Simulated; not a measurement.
Planning a run of the program on CF (chair-type functionalised monolayer). The input:

```yaml
crystal:
  lattice:
    - [2.5799855119, 0.0, 0.0]
    - [-1.289992756, 2.2343329947, 0.0]
    - [0.0, 0.0, 29.7]
  atoms:
    - { symbol: C, position: [0.3333333333, 0.6666666667, 0.5083071457] }
    - { symbol: C, position: [0.6666666667, 0.3333333333, 0.4916928543] }
    - { symbol: F, position: [0.3333333333, 0.6666666667, 0.5545384164] }
    - { symbol: F, position: [0.6666666667, 0.3333333333, 0.4454615836] }
  periodic: [true, true, false]
kpoints:
  mp_grid: { grid: [9, 9, 1] }
  band_path:
    path: [[0.0, 0.0, 0.0], [0.5, 0.0, 0.0], [0.3333333333, 0.3333333333, 0.0]]
    npoints: 1
hamiltonian:
  xc: hse06
  pseudopotentials: { kind: paw, paw: { folder: soft_1 } }
scf:
  occupations: { method: fixed }
  n_extra_bands: 5
output:
  eigenvalues: true
```

```sh
dft run input.yaml --threads 4 --pin off --max-ram 17510MiB --backend cpu --events-out ev --progress --plain --runs-dir out
```

How long will it take on 4 threads of Arm Neoverse V2, shared host, and how much memory?

It took 31 s; on shared hardware allow 15 s to 61 s. Peak host memory was 2.5 GiB. The sizes that set the cost: 3417 plane waves a state, 12 irreducible k points and 14 SCF cycles.

Exact exchange couples every pair of k points and filled bands, so it costs far more than a semilocal run.

[Paths, hosts, dates, memory and timing lines, banners, echoed tables and standing remarks are left out of the program output.]

[Logs are printed without paths, hosts, clocks, repeated set-up lines and the standing remarks that a program may print on its own settings, such as how far it seeks lower states.]

[Runs of the session that timed out or met a known fault of the program may be left out.]

[Cells called generated may have been cut or substituted from an entry of the Crystallography Open Database or the Materials Project.]

[Hosts, paths, dates, database ids (printed as entryN), source tags and the programs' standing remarks are cut or masked in the printed files.]
